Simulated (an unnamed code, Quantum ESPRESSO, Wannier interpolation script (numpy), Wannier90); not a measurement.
# 2H NiF2 monolayer: anomalous Hall and Nernst conductivities from Wannier functions, part 2 of 3

Aim: the intrinsic anomalous Hall and Nernst conductivities of 2H NiF2 monolayer, and how far they are converged.

Quantum ESPRESSO and Wannier90; PBE, plane waves, spinors with spin–orbit coupling; Wannier interpolation.

So far. Step 4 (SCF on spinors): The run ends ferromagnetic, in the typed pattern.

**8. Wannier90**

Level of this step: PBE plane-wave DFT on spinors with spin-orbit coupling, PseudoDojo norm-conserving fully relativistic potentials; Wannier functions (Wannier90).

The subspace is chosen for smoothness across the zone with the frozen states kept; with no localisation steps the functions are the projections of the trial orbitals on that subspace.

w.win

```
num_wann = 28
num_bands = 94
exclude_bands = 1-8
dis_win_max = 25.9
dis_froz_max = -0.62
dis_num_iter = 100
dis_conv_tol = 1e-7
dis_mix_ratio = 0.8
num_iter = 0
conv_tol = 1e-6
conv_window = 4
num_print_cycles = 50
guiding_centres = true
spinors = true
spn_formatted = true
write_u_matrices = true
begin projections
f=0.000000,-0.000000,0.500000:s;d
f=0.333333,0.666667,0.579492:s;p
f=0.333333,0.666667,0.420508:s;p
end projections
begin unit_cell_cart
ang
 2.90356412 -0.00000000 0.00000000
 -1.45178206 2.51456029 0.00000000
 0.00000000 0.00000000 15.34000000
end unit_cell_cart
begin atoms_frac
Ni 0.00000000 -0.00000000 0.50000000
F 0.33333333 0.66666667 0.57949170
F 0.33333333 0.66666667 0.42050830
end atoms_frac
mp_grid = 5 5 1
begin kpoints
 0.0000000000 0.0000000000 0.0000000000
 0.0000000000 0.2000000000 0.0000000000
 0.0000000000 0.4000000000 0.0000000000
 ... (the rest of the uniform mesh)
end kpoints
```

The run is started by

```console
$ OMP_NUM_THREADS=1 mpirun -n 4 wannier90.x w > wannier90.out
```

What it wrote:

```text
[excerpt: banners, tables of k-points and intermediate centres left out]
                                    SYSTEM
                                    ------
                              Lattice Vectors (Ang)
                    a_1     2.903564  -0.000000   0.000000
                    a_2    -1.451782   2.514560   0.000000
                    a_3     0.000000   0.000000  15.340000
                   Unit Cell Volume:     112.00021  (Ang^3)
                        Reciprocal-Space Vectors (Ang^-1)
                    b_1     2.163956   1.249361  -0.000000
                    b_2     0.000000   2.498721  -0.000000
                    b_3    -0.000000  -0.000000   0.409595
 *----------------------------------------------------------------------------*
 |   Site       Fractional Coordinate          Cartesian Coordinate (Ang)     |
 +----------------------------------------------------------------------------+
 | ni   1   0.00000   0.00000   0.50000   |    0.00000   0.00000   7.67000    |
 | f    1   0.33333   0.66667   0.57949   |   -0.00000   1.67637   8.88940    |
 | f    2   0.33333   0.66667   0.42051   |   -0.00000   1.67637   6.45060    |
 *----------------------------------------------------------------------------*
                                ------------
                                K-POINT GRID
                                ------------
             Grid size =  5 x  5 x  1      Total points =   25
 *---------------------------------- MAIN ------------------------------------*
 |  Number of Wannier Functions               :                28             |
 |  Number of Objective Wannier Functions     :                28             |
[... cut ...]
 | Iter  Delta Spread     RMS Gradient      Spread (Ang^2)            |<-- CONV
 +--------------------------------------------------------------------+<-- CONV
 Initial State
      0     0.160E+02     0.0000000000       16.0018012701             <-- CONV
 Final State
  WF centre and spread    1  ( -0.000015,  0.000009,  7.670000 )     1.69807876
  WF centre and spread    2  ( -0.000028,  0.000016,  7.670000 )     1.65605845
  WF centre and spread    3  (  0.000000, -0.000000,  7.670000 )     0.42300433
  WF centre and spread    4  (  0.000000, -0.000000,  7.670000 )     0.43959049
  WF centre and spread    5  ( -0.000000,  0.000276,  7.670000 )     0.39497622
  WF centre and spread    6  ( -0.000000,  0.002263,  7.670000 )     0.42335751
  WF centre and spread    7  ( -0.000000, -0.000284,  7.670000 )     0.39497639
  WF centre and spread    8  ( -0.000000, -0.002288,  7.670000 )     0.42335765
  WF centre and spread    9  (  0.000000, -0.018247,  7.670000 )     0.45014399
  WF centre and spread   10  (  0.000000, -0.024754,  7.670000 )     0.48128226
  WF centre and spread   11  (  0.000000,  0.018253,  7.670000 )     0.45014376
  WF centre and spread   12  (  0.000000,  0.024758,  7.670000 )     0.48128163
  WF centre and spread   13  ( -0.000013,  1.676381,  8.873078 )     0.41388258
  WF centre and spread   14  ( -0.000013,  1.676381,  8.873503 )     0.40984163
  WF centre and spread   15  ( -0.000000,  1.676374,  8.855586 )     0.55313452
  WF centre and spread   16  ( -0.000000,  1.676374,  8.854787 )     0.55753790
  WF centre and spread   17  (  0.000012,  1.678271,  8.857188 )     0.54872115
  WF centre and spread   18  (  0.000012,  1.678403,  8.858164 )     0.55546913
  WF centre and spread   19  ( -0.000000,  1.674437,  8.857188 )     0.54872032
  WF centre and spread   20  ( -0.000000,  1.674305,  8.858165 )     0.55546770
  WF centre and spread   21  ( -0.000013,  1.676381,  6.466922 )     0.41388258
  WF centre and spread   22  ( -0.000013,  1.676381,  6.466497 )     0.40984163
  WF centre and spread   23  ( -0.000000,  1.676374,  6.484414 )     0.55313452
  WF centre and spread   24  ( -0.000000,  1.676374,  6.485213 )     0.55753790
  WF centre and spread   25  (  0.000012,  1.678271,  6.482812 )     0.54872115
  WF centre and spread   26  (  0.000012,  1.678403,  6.481836 )     0.55546913
  WF centre and spread   27  ( -0.000000,  1.674437,  6.482812 )     0.54872032
  WF centre and spread   28  ( -0.000000,  1.674305,  6.481835 )     0.55546770
  Sum of centres and spreads ( -0.000048, 26.821854,214.760000 )    16.00180128
         Spreads (Ang^2)       Omega I      =    12.245743471
        ================       Omega D      =     0.003434872
                               Omega OD     =     3.752622928
    Final Spread (Ang^2)       Omega Total  =    16.001801270
 Writing checkpoint file w.chk... done
 *---------------------------------------------------------------------------*
 |                               PLOTTING                                    |
 *---------------------------------------------------------------------------*
 All done: wannier90 exiting
```

Numbers from this step:

* gauge-invariant spread: 12.25 Å²
* diagonal spread: 0.003435 Å²
* off-diagonal spread: 3.753 Å²
* total spread: 16.00 Å²

**9. Check of the interpolation**

Before any sum the model is held against the path.

w.win

```
(the same file with)
geninterp = true
```

The run is started by

```console
$ OMP_NUM_THREADS=1 postw90.x w > geninterp.out
```

What it wrote:

```text
[excerpt: banners, tables of k-points and intermediate centres left out]
                                    SYSTEM
                                    ------
                              Lattice Vectors (Ang)
                    a_1     2.903564  -0.000000   0.000000
                    a_2    -1.451782   2.514560   0.000000
                    a_3     0.000000   0.000000  15.340000
                   Unit Cell Volume:     112.00021  (Ang^3)
                        Reciprocal-Space Vectors (Ang^-1)
                    b_1     2.163956   1.249361  -0.000000
                    b_2     0.000000   2.498721  -0.000000
                    b_3    -0.000000  -0.000000   0.409595
 *----------------------------------------------------------------------------*
 |   Site       Fractional Coordinate          Cartesian Coordinate (Ang)     |
 +----------------------------------------------------------------------------+
 | ni   1   0.00000   0.00000   0.50000   |    0.00000   0.00000   7.67000    |
 | f    1   0.33333   0.66667   0.57949   |   -0.00000   1.67637   8.88940    |
 | f    2   0.33333   0.66667   0.42051   |   -0.00000   1.67637   6.45060    |
 *----------------------------------------------------------------------------*
 *-------------------------------- POSTW90 -----------------------------------*
 |  Number of Wannier Functions               :                28             |
 |  Number of electrons per state             :                 1             |
 |  Scissor shift applied to conduction bands :             0.000             |
 |  Number of valence bands                   :       not defined             |
 |  Fermi energy (eV)                         :             0.000             |
 |  Output verbosity (1=low, 5=high)          :                 1             |
[... cut ...]
 *----------------------------------------------------------------------------*
 *----------------------------------------------------------------------------*
 *------------------------Generic Band Interpolation--------------------------*
 |  Compute Properties at given k-points      :                 T             |
 |  Calculate band gradients                  :                 F             |
 |  Write data into a single file             :                 T             |
 *----------------------------------------------------------------------------*
 *---------------------------------- K-MESH ----------------------------------*
 +----------------------------------------------------------------------------+
 |                    Distance to Nearest-Neighbour Shells                    |
 |                    ------------------------------------                    |
 |          Shell             Distance (Ang^-1)          Multiplicity         |
 |          -----             -----------------          ------------         |
 +----------------------------------------------------------------------------+
 | The b-vectors are chosen automatically                                     |
 | The following shells are used:                       1,  2                 |
 +----------------------------------------------------------------------------+
 |                        Shell   # Nearest-Neighbours                        |
 |                        -----   --------------------                        |
 |                          1               2                                 |
 |                          2               6                                 |
 +----------------------------------------------------------------------------+
 | Completeness relation is fully satisfied [Eq. (B1), PRB 56, 12847 (1997)]  |
 +----------------------------------------------------------------------------+
 |                  b_k Vectors (Ang^-1) and Weights (Ang^2)                  |
 |                  ----------------------------------------                  |
 |            No.         b_k(x)      b_k(y)      b_k(z)        w_b           |
 |            ---        --------------------------------     --------        |
 +----------------------------------------------------------------------------+
 |                           b_k Directions (Ang^-1)                          |
 |                           -----------------------                          |
 |            No.           x           y           z                         |
 |            ---        --------------------------------                     |
 +----------------------------------------------------------------------------+
 Reading restart information from file w.chk :
 written on   at 23:29:18 ... done
 *---------------------------------------------------------------------------*
 |                      Generic Band Interpolation routines                  |
 *---------------------------------------------------------------------------*
 |                                All done.                                  |
 *---------------------------------------------------------------------------*
 *===========================================================================*
 *===========================================================================*
 All done: postw90 exiting
```

Wannier model against the run's bands. The electronic bands at the labelled points (eV, zero at the Fermi level; # counts the bands kept):

| point | #16 | #17 | #18 | #19 | #20 | #21 | #22 | #23 |
| --- | --- | --- | --- | --- | --- | --- | --- | --- |
| Γ | -1.40 | -1.27 | -0.33 | -0.19 | 0.05 | 0.14 | 2.37 | 3.82 |
| halfway | -1.54 | -1.40 | -0.41 | -0.25 | 0.07 | 0.39 | 5.92 | 6.39 |
| M | -1.65 | -1.57 | -0.62 | -0.27 | 0.29 | 0.62 | 8.35 | 8.84 |
| halfway | -1.60 | -1.42 | -0.94 | 0.01 | 0.22 | 0.71 | 8.61 | 9.11 |
| K | -1.39 | -1.29 | -1.28 | 0.14 | 0.21 | 0.76 | 8.96 | 9.42 |
| halfway | -1.55 | -1.47 | -0.53 | -0.16 | 0.03 | 0.52 | 6.55 | 7.00 |
| Γ | -1.40 | -1.27 | -0.33 | -0.19 | 0.05 | 0.14 | 2.37 | 3.82 |

The same for DFT:

```
point    #16    #17    #18    #19   #20   #21   #22   #23
    Γ  -1.40  -1.27  -0.33  -0.19  0.05  0.14  2.37  2.60
    M  -1.66  -1.57  -0.62  -0.27  0.29  0.62  7.15  7.37
    K  -1.39  -1.29  -1.28   0.14  0.22  0.76  7.88  8.11
    Γ  -1.40  -1.27  -0.33  -0.19  0.05  0.14  2.37  2.60
```

Read from the output:

* miss along the path near the Fermi energy, r.m.s.: 0.0016 eV
* miss along the path near the Fermi energy, largest: 0.0051 eV

**10. Hall conductivity by postw90**

postw90 sums the same curvature point by point at zero temperature, here on a coarse mesh as a check of size and sign.

w.win

```
(the same file with)
berry = true
berry_task = ahc
berry_kmesh = 60 60 1
berry_curv_adpt_kmesh = 3
berry_curv_adpt_kmesh_thresh = 50
fermi_energy_min = -4.1198
fermi_energy_max = -2.1198
fermi_energy_step = 0.1
```

The run is started by

```console
$ OMP_NUM_THREADS=1 mpirun -n 4 postw90.x w > ahc.out
```

What it wrote:

```text
[excerpt: banners, tables of k-points and intermediate centres left out]
                                    SYSTEM
                                    ------
                              Lattice Vectors (Ang)
                    a_1     2.903564  -0.000000   0.000000
                    a_2    -1.451782   2.514560   0.000000
                    a_3     0.000000   0.000000  15.340000
                   Unit Cell Volume:     112.00021  (Ang^3)
                        Reciprocal-Space Vectors (Ang^-1)
                    b_1     2.163956   1.249361  -0.000000
                    b_2     0.000000   2.498721  -0.000000
                    b_3    -0.000000  -0.000000   0.409595
 *----------------------------------------------------------------------------*
 |   Site       Fractional Coordinate          Cartesian Coordinate (Ang)     |
 +----------------------------------------------------------------------------+
 | ni   1   0.00000   0.00000   0.50000   |    0.00000   0.00000   7.67000    |
 | f    1   0.33333   0.66667   0.57949   |   -0.00000   1.67637   8.88940    |
 | f    2   0.33333   0.66667   0.42051   |   -0.00000   1.67637   6.45060    |
 *----------------------------------------------------------------------------*
 *-------------------------------- POSTW90 -----------------------------------*
 |  Number of Wannier Functions               :                28             |
 |  Number of electrons per state             :                 1             |
 |  Scissor shift applied to conduction bands :             0.000             |
 |  Number of valence bands                   :       not defined             |
 |  Fermi energy     :      21 steps from   -4.120 to   -2.120 eV             |
 |  Output verbosity (1=low, 5=high)          :                 1             |
[... cut ...]
 ==========     0.0000     0.0000    14.3061
 Fermi energy (ev):   -3.1198
  Points triggering refinement:    0( 0.00%)
 AHC (S/cm)       x          y          z
 ==========    -0.0000    -0.0000     8.7461
 Fermi energy (ev):   -3.0198
  Points triggering refinement:    0( 0.00%)
 AHC (S/cm)       x          y          z
 ==========    -0.0000    -0.0000   227.7742
 Fermi energy (ev):   -2.9198
  Points triggering refinement:    0( 0.00%)
 AHC (S/cm)       x          y          z
 ==========     0.0000     0.0000   118.5511
 Fermi energy (ev):   -2.8198
  Points triggering refinement:    0( 0.00%)
 AHC (S/cm)       x          y          z
 ==========    -0.0000    -0.0000    45.9720
 Fermi energy (ev):   -2.7198
  Points triggering refinement:    0( 0.00%)
 AHC (S/cm)       x          y          z
 ==========    -0.0000     0.0000    16.4482
 Fermi energy (ev):   -2.6198
  Points triggering refinement:    0( 0.00%)
 AHC (S/cm)       x          y          z
 ==========     0.0000     0.0000     2.8691
 Fermi energy (ev):   -2.5198
  Points triggering refinement:    0( 0.00%)
 AHC (S/cm)       x          y          z
 ==========     0.0000     0.0000    -1.7860
 Fermi energy (ev):   -2.4198
  Points triggering refinement:    0( 0.00%)
 AHC (S/cm)       x          y          z
 ==========     0.0000    -0.0000     2.4919
 Fermi energy (ev):   -2.3198
  Points triggering refinement:    0( 0.00%)
 AHC (S/cm)       x          y          z
 ==========     0.0000     0.0000     0.0000
 Fermi energy (ev):   -2.2198
  Points triggering refinement:    0( 0.00%)
 AHC (S/cm)       x          y          z
 ==========     0.0000     0.0000     0.0000
 Fermi energy (ev):   -2.1198
  Points triggering refinement:    0( 0.00%)
 AHC (S/cm)       x          y          z
 ==========     0.0000     0.0000     0.0000
 *===========================================================================*
 *===========================================================================*
 All done: postw90 exiting
```

T = 0 K, mesh [60, 60, 1]. Anomalous Hall conductivity, xy against shift of the Fermi energy, zero at the Fermi energy typed for the model:

```
shift of the Fermi energy (eV)  anomalous Hall conductivity, xy (e²/h)
                        -1.000                                  -0.156
                        -0.900                                  -0.092
                        -0.800                                  -0.054
                        -0.700                                  -0.027
                        -0.600                                  -0.013
                        -0.500                                  -0.049
                        -0.400                                  -0.271
                        -0.300                                  -0.412
                        -0.200                                   0.029
                        -0.100                                   0.057
                         0.000                                   0.034
                         0.100                                   0.902
                         0.200                                    0.47
                         0.300                                   0.182
                         0.400                                   0.065
                         0.500                                   0.011
                         0.600                                  -0.007
                         0.700                                    0.01
                         0.800                                       0
                         0.900                                       0
                         1.000                                       0
```

The scan is centred on the Fermi energy typed for the model. At zero temperature and on this coarse mesh it is a rough check: at zero shift it gives 0.034 against 0.057 from the script's dense sum, whose Fermi energy is moved by +24 meV.

(Part 2 of 3 ends here.)

[Logs and program files are shortened in this print: banners, set-up blocks, solver, clock and traceback lines can be left out without a mark of their own.]

[Logs are printed without paths, hosts, clocks, repeated set-up lines and the standing remarks that a program may print on its own settings, such as how far it seeks lower states.]

[Hosts, paths, dates, database ids (printed as entryN), source tags and the programs' standing remarks are cut or masked in the printed files.]

[Where a cell is said to come from a database of computed structures, the database is the Materials Project.]

[Lattice constants of own cells that a recipe calls measured were typed without a cited source.]

[This study's Quantum ESPRESSO runs used version 7.5.]
